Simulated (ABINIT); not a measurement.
## CsH (invented, zincblende type): electron–phonon self-energy of the band edges in ABINIT

How far do phonons shift the band edges of CsH (invented, zincblende type), and how fast does the sum over wavevectors converge? The cell was relaxed beforehand at this level; its volume lies 8.6 % over that of the starting entry.

Calculated with ABINIT 10.8.3; DFT PBEsol, scalar-relativistic, plane waves, PseudoDojo norm-conserving pseudopotentials.

## (1) Starting point

The structure is cubic, space group F-43m (No. 216). Conventional cell: a = 6.664 Å, b = 6.664 Å, c = 6.664 Å, α = 90.00°, β = 90.00°, γ = 90.00°. Cs has 4 H at 2.89 Å nearest. Nearest to H lie 4 Cs at 2.89 Å. Farther neighbours are not listed.

## (2) Rough relaxation

The start is far from rest, so a rough relaxation on the coarse mesh comes first.

relax.abi reads:

```
# relaxation
ionmov 2
optcell 2
ecutsm 0.5
dilatmx 1.15
chkdilatmx 0
ntime 40
tolmxf 1.0d-04
tolvrs 1.0d-14
prtwf 0
prtden 0
chksymtnons 0

# basis, mesh and filling
ecut 36.0
ngkpt 4 4 4
nshiftk 1
shiftk 0.0 0.0 0.0
istwfk *1
occopt 1
nband 5
nstep 100
diemac 9.0
prtebands 0
prtgsr 0

# cell and atoms
acell 8.90530575 8.90530575 8.90530575
rprim 
    -0.7071067812 0.0 0.7071067812
    0.0 0.7071067812 0.7071067812
    -0.7071067812 0.7071067812 0.0
ntypat 2
znucl 55 1
natom 2
typat 1 2
xred 
    0.0 0.0 0.0
    0.25 0.25 0.25
pp_dirpath "./pseudo"
pseudos "Cs.upf, H.upf"
```

Started as:

```sh
> OMP_NUM_THREADS=1 mpirun -n 4 abinit relax.abi > relax.log
```

Numbers of over 12 decimals in the logs are rounded to 6 here.

Output:

```text
- input  file    -> relax.abi
- output file    -> relax.abo
- root for input  files -> relaxi
- root for output files -> relaxo

 Symmetries : space group F-4 3 m (#216); Bravais cF (face-center cubic)
================================================================================
 Values of the parameters that define the memory need of the present run
     intxc =       0    ionmov =       2      iscf =       7    lmnmax =       8
[...]
0.04688    0.09375
           xangst      7.3279670152E-30 -7.3279670152E-30  2.1983901046E-29
[...]
xcart      1.3847850718E-29 -1.3847850718E-29  4.1543552155E-29
                      -3.2319511953E+00  3.2319511953E+00  3.2319511953E+00
             xred      3.2135039830E-30  3.2135039830E-30 -5.3558399716E-30
                       2.5000000000E-01  2.5000000000E-01  2.5000000000E-01
            znucl       55.00000    1.00000

================================================================================
[key lines of the parts left out:]
pressure_GPa:   2.5839E-02
Total energy (etotal) [Ha]= -2.39534713869418E+01
```

Elapsed: 20 s, on 4 MPI ranks of Arm Neoverse V1, shared host; peak memory 0.14 GiB.

The steps of the relaxation:

```
step  energy less that of the first step (eV)  largest force (eV/Å)  volume (Å³)
   1                                   0.0000                0.0000        74.00
   2                                  -0.0006                0.0000        74.15
   3                                  -0.0123                0.0000        80.04
```

```
conventional cell, symmetrised  before  after  change
                         a (Å)   6.664  6.841  +2.7 %
                         b (Å)   6.664  6.841  +2.7 %
                         c (Å)   6.664  6.841  +2.7 %
              volume (Å³/atom)   37.00  40.02  +8.2 %
```

The relaxed structure:

```xyz
2
Lattice="-3.4205 0.0000 3.4205 0.0000 3.4205 3.4205 -3.4205 3.4205 0.0000" Properties=species:S:1:pos:R:3 pbc="T T T"
Cs    0.0000    0.0000    0.0000
H    -1.7103    1.7103    1.7103
```

This step gave:

```yaml
free_energy: -651.8072 eV
volume_per_atom: 40.02 Å³
pressure: 0.02584 GPa
```

The cell grew by 8.2 % in volume.

## (3) Relaxation

Band edges move by tens of meV for each per cent of volume, so cell and ions are relaxed before anything is read from the bands.

relax.abi: that of step 2 with these lines changed.

```diff
@@ -4,6 +4,5 @@
 ecutsm 0.5
-dilatmx 1.15
-chkdilatmx 0
+dilatmx 1.08
 ntime 40
-tolmxf 1.0d-04
+tolmxf 2.0d-06
 tolvrs 1.0d-14
@@ -27,3 +26,3 @@
 # cell and atoms
-acell 8.90530575 8.90530575 8.90530575
+acell 9.141338427 9.141338427 9.141338427
 rprim
```

Output:

```text
- input  file    -> relax.abi
- output file    -> relax.abo
- root for input  files -> relaxi
- root for output files -> relaxo

 Symmetries : space group F-4 3 m (#216); Bravais cF (face-center cubic)
================================================================================
 Values of the parameters that define the memory need of the present run
     intxc =       0    ionmov =       2      iscf =       7    lmnmax =       8
[...]
0.04688    0.09375
           xangst      0.0000000000E+00  0.0000000000E+00  0.0000000000E+00
[...]
xcart      0.0000000000E+00  0.0000000000E+00  0.0000000000E+00
                      -3.2358870526E+00  3.2358870526E+00  3.2358870526E+00
             xred      0.0000000000E+00  0.0000000000E+00  0.0000000000E+00
                       2.5000000000E-01  2.5000000000E-01  2.5000000000E-01
            znucl       55.00000    1.00000

================================================================================
[key lines of the parts left out:]
pressure_GPa:   7.7601E-05
Total energy (etotal) [Ha]= -2.39534722532362E+01
```

The job ended after 15 s (4 MPI ranks; peak memory 0.12 GiB).

Relaxation path:

```
step  energy less that of the first step (eV)  largest force (eV/Å)  volume (Å³)
   1                                   0.0000                0.0000        80.04
   2                                   0.0000                0.0000        80.05
   3                                   0.0000                0.0000        80.33
```

```
conventional cell, symmetrised  before  after  change
                         a (Å)   6.841  6.849  +0.1 %
                         b (Å)   6.841  6.849  +0.1 %
                         c (Å)   6.841  6.849  +0.1 %
              volume (Å³/atom)   40.02  40.17  +0.4 %
```

The relaxed structure:

```xyz
2
Lattice="-3.4247 0.0000 3.4247 0.0000 3.4247 3.4247 -3.4247 3.4247 0.0000" Properties=species:S:1:pos:R:3 pbc="T T T"
Cs    0.0000    0.0000    0.0000
H    -1.7124    1.7124    1.7124
```

This step gave:

```
volume per atom : 40.17 Å³
pressure        : 7.76e-5 GPa
```

The cell grew by 0.4 % in volume.

## (4) Ground state

The ground state, with its potential written out for the Sternheimer part of the self-energy.

gs.abi reads:

```
# ground state
tolvrs 1.0d-16
prtden 1
prtwf 1

# basis, mesh and filling
ecut 36.0
ngkpt 4 4 4
nshiftk 1
shiftk 0.0 0.0 0.0
istwfk *1
occopt 1
nband 5
nstep 100
diemac 9.0
prtebands 0
prtgsr 0

# cell and atoms
acell 9.152470712 9.152470712 9.152470712
rprim 
    -0.7071067812 0.0 0.7071067812
    0.0 0.7071067812 0.7071067812
    -0.7071067812 0.7071067812 0.0
ntypat 2
znucl 55 1
natom 2
typat 1 2
xred 
    0.0 0.0 0.0
    0.25 0.25 0.25
pp_dirpath "./pseudo"
pseudos "Cs.upf, H.upf"

prtpot 1
```

Started as:

```sh
> OMP_NUM_THREADS=1 mpirun -n 4 abinit gs.abi > gs.log
```

Output:

```text
- input  file    -> gs.abi
- output file    -> gs.abo
- root for input  files -> gsi
- root for output files -> gso

 Symmetries : space group F-4 3 m (#216); Bravais cF (face-center cubic)
================================================================================
 Values of the parameters that define the memory need of the present run
     intxc =       0    ionmov =       0      iscf =       7    lmnmax =       8
     lnmax =       8     mgfft =      50  mpssoang =       4    mqgrid =    3001
[...]
wtk        0.01563    0.12500    0.06250    0.09375    0.37500    0.18750
                         0.04688    0.09375
           xangst      0.0000000000E+00  0.0000000000E+00  0.0000000000E+00
[...]
xcart      0.0000000000E+00  0.0000000000E+00  0.0000000000E+00
                      -3.2358870526E+00  3.2358870526E+00  3.2358870526E+00
             xred      0.0000000000E+00  0.0000000000E+00  0.0000000000E+00
                       2.5000000000E-01  2.5000000000E-01  2.5000000000E-01
            znucl       55.00000    1.00000

================================================================================
[key lines of the parts left out:]
pressure_GPa:  -5.4359E-03
```

Wall time 6.6 s (4 MPI ranks); peak memory 0.1 GiB.

This step gave:

```yaml
pressure: -0.005436 GPa
```

The run ends at a pressure of -0.01 GPa.

## (5) Phonons and first-order potentials

Phonons and first-order potentials on the 4×4×4 mesh, with the field response for the long-range dipole terms.

dfpt.abi reads:

```
ndtset 9

# common to the responses
getwfk_filepath "gso_WFK"
nqpt 1
kptopt 3
rfphon 1
rfatpol 1 2
rfdir 1 1 1
tolvrs 1.0d-08
prtpot 1
prtwf 0
prepgkk 0

# d/dk
qpt1 0.0 0.0 0.0
kptopt1 2
rfphon1 0
rfelfd1 2
iscf1 -3
tolvrs1 0.0
tolwfr1 1.0d-18
prtwf1 1
prtpot1 0

# zone centre: displacements and field
qpt2 0.0 0.0 0.0
kptopt2 2
rfelfd2 3
getddk2 1

# the other wavevectors
qpt3 0.25 0.0 0.0
qpt4 0.5 0.0 0.0
qpt5 0.25 0.25 0.0
qpt6 0.5 0.25 0.0
qpt7 -0.25 0.25 0.0
qpt8 0.5 0.5 0.0
qpt9 -0.25 0.5 0.25
getwfq_filepath3 "gso_WFK"
getwfq_filepath4 "gso_WFK"
getwfq_filepath5 "gso_WFK"
getwfq_filepath6 "gso_WFK"
getwfq_filepath7 "gso_WFK"
getwfq_filepath8 "gso_WFK"
getwfq_filepath9 "gso_WFK"

# basis, mesh and filling
ecut 36.0
ngkpt 4 4 4
nshiftk 1
shiftk 0.0 0.0 0.0
istwfk *1
occopt 1
nband 5
nstep 100
diemac 9.0
prtebands 0
prtgsr 0

# cell and atoms
acell 9.152470712 9.152470712 9.152470712
rprim 
    -0.7071067812 0.0 0.7071067812
    0.0 0.7071067812 0.7071067812
    -0.7071067812 0.7071067812 0.0
ntypat 2
znucl 55 1
natom 2
typat 1 2
xred 
    0.0 0.0 0.0
    0.25 0.25 0.25
pp_dirpath "./pseudo"
pseudos "Cs.upf, H.upf"
```

Started as:

```sh
> OMP_NUM_THREADS=1 mpirun -n 4 abinit dfpt.abi > dfpt.log
```

Output:

```text
- input  file    -> dfpt.abi
- output file    -> dfpt.abo
- root for input  files -> dfpti
- root for output files -> dfpto

 DATASET    1 : space group F-4 3 m (#216); Bravais cF (face-center cubic)
================================================================================
 Values of the parameters that define the memory need for DATASET  1 (RF).
     intxc =       0      iscf =      -3    lmnmax =       8     lnmax =       8
     mgfft =      50  mpssoang =       4    mqgrid =    3001     natom =       2
[...]
[...]
                       outvars : Printing only first  50 k-points.
           xangst      0.0000000000E+00  0.0000000000E+00  0.0000000000E+00
[...]
xcart      0.0000000000E+00  0.0000000000E+00  0.0000000000E+00
                      -3.2358870526E+00  3.2358870526E+00  3.2358870526E+00
             xred      0.0000000000E+00  0.0000000000E+00  0.0000000000E+00
                       2.5000000000E-01  2.5000000000E-01  2.5000000000E-01
            znucl       55.00000    1.00000

================================================================================
```

It took 11 min on 4 MPI ranks; peak memory 0.17 GiB.

ε∞:

```
2.64 0.00 0.00
0.00 2.64 0.00
0.00 0.00 2.64
```

The ε∞ is isotropic, 2.64.

## (6) Bands for the sum, k-mesh 4×4×4

The sum over wavevectors needs wavefunctions at k + q, with a few empty bands.

nscf4_15.abi reads:

```
# bands on the mesh of the sum
iscf -2
getden_filepath "gso_DEN"
tolwfr 1.0d-16
nbdbuf 4
prtwf 1

# basis, mesh and filling
ecut 36.0
ngkpt 4 4 4
nshiftk 1
shiftk 0.0 0.0 0.0
istwfk *1
occopt 1
nband 19
nstep 100
diemac 9.0
prtebands 0
prtgsr 0

# cell and atoms
acell 9.152470712 9.152470712 9.152470712
rprim 
    -0.7071067812 0.0 0.7071067812
    0.0 0.7071067812 0.7071067812
    -0.7071067812 0.7071067812 0.0
ntypat 2
znucl 55 1
natom 2
typat 1 2
xred 
    0.0 0.0 0.0
    0.25 0.25 0.25
pp_dirpath "./pseudo"
pseudos "Cs.upf, H.upf"
```

Started as:

```sh
> OMP_NUM_THREADS=1 mpirun -n 4 abinit nscf4_15.abi > nscf4_15.log
```

Output:

```text
- input  file    -> nscf4_15.abi
- output file    -> nscf4_15.abo
- root for input  files -> nscf4_15i
- root for output files -> nscf4_15o

 Symmetries : space group F-4 3 m (#216); Bravais cF (face-center cubic)
================================================================================
 Values of the parameters that define the memory need of the present run
     intxc =       0    ionmov =       0      iscf =      -2    lmnmax =       8
     lnmax =       8     mgfft =      50  mpssoang =       4    mqgrid =    3001
[...]
typat      1  2
              wtk        0.01563    0.12500    0.06250    0.09375    0.37500    0.18750
                         0.04688    0.09375
           xangst      0.0000000000E+00  0.0000000000E+00  0.0000000000E+00
[...]
xcart      0.0000000000E+00  0.0000000000E+00  0.0000000000E+00
                      -3.2358870526E+00  3.2358870526E+00  3.2358870526E+00
             xred      0.0000000000E+00  0.0000000000E+00  0.0000000000E+00
                       2.5000000000E-01  2.5000000000E-01  2.5000000000E-01
            znucl       55.00000    1.00000

================================================================================
```

It took 20 s on 4 MPI ranks; peak memory 0.08 GiB.

Numbers from this step:

```
gap on the mesh of this run : 2.723 eV
```

## (7) The electron–phonon self-energy, k-mesh 4×4×4, fine mesh 4×4×4

The Fan–Migdal and Debye–Waller terms at the band edges. High empty bands enter by the Sternheimer equation, and the divergence of polar coupling at the zone centre is integrated analytically.

eph_q4.abi reads:

```
# electron-phonon self-energy
optdriver 7
eph_task 4
getddb_filepath "merged_DDB"
getdvdb_filepath "merged_DVDB"
getwfk_filepath "nscf4_15o_WFK"
getpot_filepath "gso_POT"
ddb_ngqpt 4 4 4
eph_ngqpt_fine 4 4 4
eph_stern 1
eph_intmeth 1
zcut 0.01 eV
tmesh 0.0 100.0 9
gw_qprange 0
symsigma 1
eph_frohl_ntheta 12
nfreqsp 241
freqspmax 2.4 eV
prtphdos 0
mixprec 1
boxcutmin 1.1
tolwfr 1.0d-14

# basis, mesh and filling
ecut 36.0
ngkpt 4 4 4
nshiftk 1
shiftk 0.0 0.0 0.0
istwfk *1
occopt 1
nband 15
nstep 100
diemac 9.0
prtebands 0
prtgsr 0

# cell and atoms
acell 9.152470712 9.152470712 9.152470712
rprim 
    -0.7071067812 0.0 0.7071067812
    0.0 0.7071067812 0.7071067812
    -0.7071067812 0.7071067812 0.0
ntypat 2
znucl 55 1
natom 2
typat 1 2
xred 
    0.0 0.0 0.0
    0.25 0.25 0.25
pp_dirpath "./pseudo"
pseudos "Cs.upf, H.upf"
```

mrgddb.in reads:

```
merged_DDB
merged
8
dfpto_DS2_DDB
dfpto_DS3_DDB
dfpto_DS4_DDB
dfpto_DS5_DDB
dfpto_DS6_DDB
dfpto_DS7_DDB
dfpto_DS8_DDB
dfpto_DS9_DDB
```

mrgdv.in reads:

```
merged_DVDB
merged
28
dfpto_DS2_POT1
dfpto_DS2_POT4
dfpto_DS3_POT1
dfpto_DS3_POT2
dfpto_DS3_POT4
dfpto_DS3_POT5
dfpto_DS4_POT1
dfpto_DS4_POT2
dfpto_DS4_POT4
dfpto_DS4_POT5
dfpto_DS5_POT1
dfpto_DS5_POT4
dfpto_DS6_POT1
dfpto_DS6_POT2
dfpto_DS6_POT3
dfpto_DS6_POT4
dfpto_DS6_POT5
dfpto_DS6_POT6
dfpto_DS7_POT1
dfpto_DS7_POT3
dfpto_DS7_POT4
dfpto_DS7_POT6
dfpto_DS8_POT1
dfpto_DS8_POT4
dfpto_DS9_POT1
dfpto_DS9_POT2
dfpto_DS9_POT4
dfpto_DS9_POT5
```

Started as:

```sh
> OMP_NUM_THREADS=1 mpirun -n 4 abinit eph_q4.abi > eph_q4.log
```

Output:

```text
- input  file    -> eph_q4.abi
- output file    -> eph_q4.abo
- root for input  files -> eph_q4i
- root for output files -> eph_q4o

 Symmetries : space group F-4 3 m (#216); Bravais cF (face-center cubic)
================================================================================
 Values of the parameters that define the memory need of the present run
     intxc =       0    ionmov =       0      iscf =       7    lmnmax =       8
     lnmax =       8     mgfft =      30  mpssoang =       4    mqgrid =    3001
[...]
tolwfr      1.00000000E-14
            tmesh      0.00000000E+00  1.00000000E+02  9.00000000E+00
            typat      1  2
           xangst      0.0000000000E+00  0.0000000000E+00  0.0000000000E+00
[...]
xcart      0.0000000000E+00  0.0000000000E+00  0.0000000000E+00
                      -3.2358870526E+00  3.2358870526E+00  3.2358870526E+00
             xred      0.0000000000E+00  0.0000000000E+00  0.0000000000E+00
                       2.5000000000E-01  2.5000000000E-01  2.5000000000E-01
             zcut      3.67493222E-04 Hartree
            znucl       55.00000    1.00000

================================================================================
```

The job ended after 9.3 s (4 MPI ranks; peak memory 0.1 GiB).

Bands 1 to 5 are filled; E_QP and Z are left blank where the level sits near a pole and the linearised equation fails. Self energy, by row:

```
T (K)     k1   k2    k3  band  E_KS (eV)  E_QP (eV)  E_QP - E_KS (eV)  Re Sigma(E_KS) (eV)  Im Sigma(E_KS) (eV)      Z  Fan-Migdal (eV)  Debye-Waller (eV)
    0  -0.25  0.5  0.25     5      0.612      0.815             0.203                 0.31               -0.006  0.654           -2.104              2.414
    0  -0.25  0.5  0.25     6      4.042          -                 -                0.054               -0.106      -            0.035              0.018
  300  -0.25  0.5  0.25     5      0.612      0.803              0.19                0.358               -0.015  0.532           -7.448              7.806
  300  -0.25  0.5  0.25     6      4.042          -                 -                0.096               -0.197      -            -0.54              0.636
  600  -0.25  0.5  0.25     5      0.612          -                 -                0.464               -0.036      -           -13.94               14.4
  600  -0.25  0.5  0.25     6      4.042          -                 -                0.201               -0.337      -            -1.08              1.281
    0    0.5  0.5     0     5      0.554          -                 -                0.412               -0.047      -           -1.938               2.35
    0    0.5  0.5     0     6      3.335      3.121            -0.214               -0.239               -0.001  0.895           -0.232             -0.007
  300    0.5  0.5     0     5      0.554          -                 -                0.472               -0.098      -           -6.926              7.398
  300    0.5  0.5     0     6      3.335      3.175             -0.16               -0.207               -0.003  0.772           -0.433              0.226
  600    0.5  0.5     0     5      0.554          -                 -                 0.52               -0.322      -           -13.09              13.61
  600    0.5  0.5     0     6      3.335      3.209            -0.126               -0.193               -0.005   0.65           -0.658              0.464
```

Non-adiabatic Allen-Heine-Cardona theory, fixed cell. Table of shift of the fundamental gap, on the mass shell by temperature:

```
temperature (K)  shift of the fundamental gap, on the mass shell (meV)
              0                                                   -549
            100                                                   -546
            200                                                   -550
            300                                                   -565
            400                                                   -590
            500                                                   -622
            600                                                   -657
            700                                                   -696
            800                                                   -734
```

(Continued in part 2 of 4.)

[Launcher and loader lines and one remark on files are left out of these logs.]

[Logs are printed without paths, hosts, clocks, repeated set-up lines and the standing remarks that a program may print on its own settings, such as how far it seeks lower states.]

[Hosts, paths, dates, database ids (printed as entryN), source tags and the programs' standing remarks are cut or masked in the printed files.]
